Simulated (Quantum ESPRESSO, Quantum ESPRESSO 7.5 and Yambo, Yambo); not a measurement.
# Excitons of MoS2 (2H monolayer) on ever denser meshes

Wanted: excitons and ε₂ of MoS2 (2H monolayer), with cost.

Method: PBE and many-body steps on it, plane waves, in Quantum ESPRESSO 7.5 and Yambo 5.3.0.

## (1) Starting point

The cell holds 3 atoms: 1 Mo and 2 S. Its edges and angles: a = 3.185 Å, b = 3.185 Å, c = 16.000 Å, α = 90.0°, β = 90.0°, γ = 120.0°. It derives from  ([{'formula': 'MoS2', 'spacegroup': 194, 'source': 'prototype of the bulk crystal'}]). Vacuum lies along c.

The structure was relaxed with PBE. The runs that relaxed it are not among those shown.

## (2) Empty states on the mesh, 9×9×1 mesh, 109 bands

This step: Quantum ESPRESSO 7.5; DFT, PBE, plane waves, norm-conserving pseudopotentials.

The sums over transitions need many empty states on a uniform mesh; this step solves for them.

pw.in

```
&control
  calculation = 'nscf'
  prefix = 'x'
  outdir = 'o'
  pseudo_dir = 'pseudo'
/
&system
  ibrav = 0
  nat = 3
  ntyp = 2
  ecutwfc = 72.0
  nbnd = 109
  force_symmorphic = .true.
/
&electrons
  conv_thr = 1e-9
  electron_maxstep = 80
  diago_full_acc = .true.
  diago_thr_init = 5e-6
/
ATOMIC_SPECIES
  Mo 95.95 Mo.upf
  S 32.06 S.upf
CELL_PARAMETERS angstrom
  3.1851871550 -0.0000000002 0.0000000000
  -1.5925935773 2.7584529921 0.0000000000
  0.0000000000 0.0000000000 16.0000000000
ATOMIC_POSITIONS crystal
  Mo 0.3333333333 0.6666666667 0.5000000000
  S 0.6666666667 0.3333333333 0.5976878830
  S 0.6666666667 0.3333333333 0.4023121170
K_POINTS automatic
  9 9 1 0 0 0
```

Run with:

```
OMP_NUM_THREADS=1 mpirun -n 16 pw.x -nk 4 -in pw.in > pw.out
```

The program printed:

```text
Program PWSCF v.7.5 starts

     This program is part of the open-source Quantum ESPRESSO suite
     for quantum simulation of materials; please cite
         "P. Giannozzi et al., J. Phys.:Condens. Matter 21 395502 (2009);
         "P. Giannozzi et al., J. Phys.:Condens. Matter 29 465901 (2017);
         "P. Giannozzi et al., J. Chem. Phys. 152 154105 (2020);
     in publications or presentations arising from this work. More details at

     Atomic positions and unit cell read from directory:
     o/x.save/

     Message from routine setup:
[...]
k = 0.0000 0.2566 0.0000 (  9774 PWs)   bands (ev):

[...]
36.1719  37.0062  37.1908  37.3829  37.7383  37.8584  38.4142  38.8268
    39.1122  39.3451  39.5891  40.1536  41.0150  41.0599  41.2651  42.0525
    42.5084  42.6512  43.0476  43.3893  43.4279

          k = 0.0000 0.3849 0.0000 (  9806 PWs)   bands (ev):

     [... further k-points ...]

     highest occupied, lowest unoccupied level (ev):     0.2653    1.9226

     XML data file, pseudopotentials, collected wavefunctions

=------------------------------------------------------------------------------=
   JOB DONE.
=------------------------------------------------------------------------------=
```

Wall time 10 s (16 MPI ranks of AMD EPYC 7R43, shared host); peak memory 1.2 GiB; 2.7 min of CPU time.

Numbers from this step:

```yaml
gap: 1.657 eV
k_of_the_valence_top: 0, 0, 0
k_of_the_conduction_bottom: 0.3333, 0.3333, 0
least_direct_gap: 1.676 eV
k_points_computed: 12
lowest_point_of_the_top_converged_band_above_the_valence_top: 42.68 eV
```

On this mesh the gap is 1.657 eV.

The density comes from a self-consistent run that is not shown.

## (3) Conversion and set-up

This step: Yambo 5.3.0; conversion and set-up on PBE, plane waves, norm-conserving pseudopotentials.

The states are converted to the many-body program's format and the q mesh is built.

Run with:

```
(cd o/x.save; p2y > p2y.log; mv SAVE ../..); yambo > setup.log
```

The program printed:

```text
 Yambo, version 5.3.0

 [02] CORE Variables Setup
 =========================

  [02.01] Unit cells
  ==================

  Cell kind             :  HCP
  Atoms in the cell     :  Mo  S
  number of Mo atoms    :  1
  number of S  atoms    :  2

  List of atomic masses
  Mass of Mo    :  95.95000
  Mass of S     :  32.06000

  List of atomic coordinates    : [cc]
  Mo1       : -0.48993E-10   3.4751       15.118      order 1
  S1       :   3.00957   1.73757  18.07146  order 2
  S2       :   3.00957   1.73757  12.16416  order 3

[...]
K/Q-points units:
 rlu = crystal or reduced units; cc = cartesian coordinates; iku = interal k-units

 Q [ 1]         [rlu]:  0.000000  0.000000  0.000000
 Q [ 2]         [rlu]: -0.28112E-17  0.11111       0.0000
 Q [ 3]         [rlu]: -0.56224E-17  0.22222       0.0000
[...]
Q [ 8]         [rlu]:  0.111111  0.333333  0.000000
 Q [ 9]         [rlu]:  0.111111  0.444444  0.000000
 Q [10]         [rlu]:  0.222222  0.222222  0.000000
 Q [11]         [rlu]:  0.222222  0.333333  0.000000
 Q [12]         [rlu]:  0.333333  0.333333  0.000000

  [03.01] X indexes
  =================

   [03.01.01] Sigma indexes
   ========================

 [06] Game Over & Game summary
```

## (4) Screening and self-energy, 9×9×1 mesh, 109 bands, screening to 129.3 eV

Now the one-shot GW correction: screening in the RPA, then the self-energy of the levels asked for.

This step: G0W0 on PBE, plane waves, norm-conserving pseudopotentials.

gw1.in

```
HF_and_locXC
gw0
dyson
ppa
em1d
rim_cut
rim_w
RandQpts= 3000000
RandGvec= 100 RL
CUTGeo= "slab z"
RandGvecW= 9 RL
EXXRLvcs= 72 Ry
VXCRLvcs= 288 Ry
Chimod= "HARTREE"
% BndsRnXp
 1 | 109 |
%
NGsBlkXp= 9.5 Ry
% LongDrXp
 1 | 1 | 0 |
%
% GbndRnge
 1 | 109 |
%
DysSolver= "n"
ExtendOut
PPAPntXp= 27.21138 eV
% QPkrange
 1 | 1 | 12 | 15 |
 12 | 12 | 12 | 15 |
%
```

Run with:

```
OMP_NUM_THREADS=2 mpirun -n 8 yambo -F gw1.in -J gw1 -C gw1 > gw1.log
```

The program printed:

```text
 Yambo, version 5.3.0

 [02] CORE Variables Setup
 =========================

  [... cell, symmetries and grids as in the set-up ...]

  [02.05] Energies & Occupations
  ==============================

  [X] === General ===
  [X] Electronic Temperature                        :  0.000000  0.000000 [eV K]
  [X] Bosonic    Temperature                        :  0.000000  0.000000 [eV K]
  [X] Finite Temperature mode                       : no
  [X] El. density                                   :  0.18495E+24 [cm-3]
[...]
QP @ state[ 1 ] b range                          :  12  15
  QP @ state[ 2 ] K range                          :  12  12
  QP @ state[ 2 ] b range                          :  12  15
  GF energies kind                                 : Perdew, Burke & Ernzerhof(X)+Perdew, Burke & Ernzerhof(C)
  GF WF`s kind                                     : Perdew, Burke & Ernzerhof(X)+Perdew, Burke & Ernzerhof(C)
  Xs energies kind                                 : Perdew, Burke & Ernzerhof(X)+Perdew, Burke & Ernzerhof(C)
  Xs WF`s kind                                     : Perdew, Burke & Ernzerhof(X)+Perdew, Burke & Ernzerhof(C)

 [14] Game Over & Game summary
```

This step gave:

```yaml
g0w0_gap_on_the_points_computed: 2.621 eV
starting_gap_on_the_mesh: 1.657 eV
k_of_the_valence_top: 0.3333, 0.3333, 0
k_of_the_conduction_bottom: 0.3333, 0.3333, 0
least_direct_g0w0_gap_on_the_computed_points: 2.621 eV
```

The gap on the mesh goes from 1.66 eV to 2.62 eV, a correction of +0.96 eV.

The gap opens by 0.964 eV; the next steps shift the empty bands rigidly by 0.945 eV, the correction at the start's least direct gap. The exciton steps add spin-orbit coupling, which this shift does not hold.

## (5) Empty states on the mesh, 9×9×1 mesh, 58 bands

This step: Quantum ESPRESSO 7.5; DFT, PBE with spin-orbit coupling, plane waves, norm-conserving pseudopotentials.

pw.in, as its differences from that of step 2:

```diff
@@ -11,4 +11,6 @@
   ecutwfc = 72.0
-  nbnd = 109
+  nbnd = 58
   force_symmorphic = .true.
+  noncolin = .true.
+  lspinorb = .true.
 /
```

Run with:

```
OMP_NUM_THREADS=1 mpirun -n 16 pw.x -nk 4 -in pw.in > pw.out
```

The program printed:

```text
[banner, memory and clock lines left out]
Program PWSCF v.7.5 starts

     Atomic positions and unit cell read from directory:
     o/x.save/

     Message from routine setup:
     using ibrav=0 with symmetry is DISCOURAGED, use correct ibrav instead

     bravais-lattice index     =            0
     lattice parameter (alat)  =       6.0191  a.u.
     unit-cell volume          =     948.6743 (a.u.)^3
     number of atoms/cell      =            3
     number of atomic types    =            2
     number of electrons       =        26.00
[...]
13.1119  13.1120

          k = 0.0000 0.1283 0.0000 (  9744 PWs)   bands (ev):

[...]
13.1132  13.1132

          k = 0.0000 0.2566 0.0000 (  9774 PWs)   bands (ev):

[...]
8.8895   8.8895   9.5454   9.5454   9.7803   9.7803  10.2776  10.2776
    11.5494  11.5494  12.0558  12.0558  12.5175  12.5175  12.8615  12.8615
    13.5663  13.5666

          k = 0.0000 0.3849 0.0000 (  9806 PWs)   bands (ev):

     [... further k-points ...]

     highest occupied, lowest unoccupied level (ev):     0.3243    1.9221

     XML data file, pseudopotentials, collected wavefunctions
```

Elapsed: 12 s, on 16 MPI ranks; peak memory 1.4 GiB.

This step gave:

```yaml
gap: 1.598 eV
k_of_the_valence_top: 0.3333, 0.3333, 0
k_of_the_conduction_bottom: 0.3333, 0.3333, 0
least_direct_gap: 1.598 eV
k_points_computed: 12
lowest_point_of_the_top_converged_band_above_the_valence_top: 12.55 eV
```

On this mesh the gap is 1.598 eV.

The density comes from a self-consistent run that is not shown, made with spin-orbit coupling and fully relativistic files.

## (6) Conversion and set-up

This step: Yambo 5.3.0; conversion and set-up on PBE with spin-orbit coupling, plane waves, norm-conserving pseudopotentials.

Run with:

```
(cd o/x.save; p2y > p2y.log; mv SAVE ../..); yambo > setup.log
```

The program printed:

```text
 Yambo, version 5.3.0

 [02] CORE Variables Setup
 =========================

  [02.01] Unit cells
  ==================

  Cell kind             :  HCP
  Atoms in the cell     :  Mo  S
  number of Mo atoms    :  1
  number of S  atoms    :  2

  List of atomic masses
  Mass of Mo    :  95.95000
  Mass of S     :  32.06000

  List of atomic coordinates    : [cc]
  Mo1       : -0.48993E-10   3.4751       15.118      order 1
  S1       :   3.00957   1.73757  18.07146  order 2
  S2       :   3.00957   1.73757  12.16416  order 3

[...]
K/Q-points units:
 rlu = crystal or reduced units; cc = cartesian coordinates; iku = interal k-units

 Q [ 1]         [rlu]:  0.000000  0.000000  0.000000
 Q [ 2]         [rlu]: -0.28112E-17  0.11111       0.0000
 Q [ 3]         [rlu]: -0.56224E-17  0.22222       0.0000
[...]
Q [ 8]         [rlu]:  0.111111  0.333333  0.000000
 Q [ 9]         [rlu]:  0.111111  0.444444  0.000000
 Q [10]         [rlu]:  0.222222  0.222222  0.000000
 Q [11]         [rlu]:  0.222222  0.333333  0.000000
 Q [12]         [rlu]:  0.333333  0.333333  0.000000

  [03.01] X indexes
  =================

   [03.01.01] Sigma indexes
   ========================

 [06] Game Over & Game summary
```

Hardware: 1 MPI rank.

(Continued in part 2 of 4.)

[Paths, hosts, dates, memory and timing lines, banners, echoed tables and standing remarks are left out of the program output.]

[Logs are printed without paths, hosts, clocks, repeated set-up lines and the standing remarks that a program may print on its own settings, such as how far it seeks lower states.]

[Runs of the session that timed out or met a known fault of the program may be left out.]

[Hosts, paths, dates, database ids (printed as entryN), source tags and the programs' standing remarks are cut or masked in the printed files.]
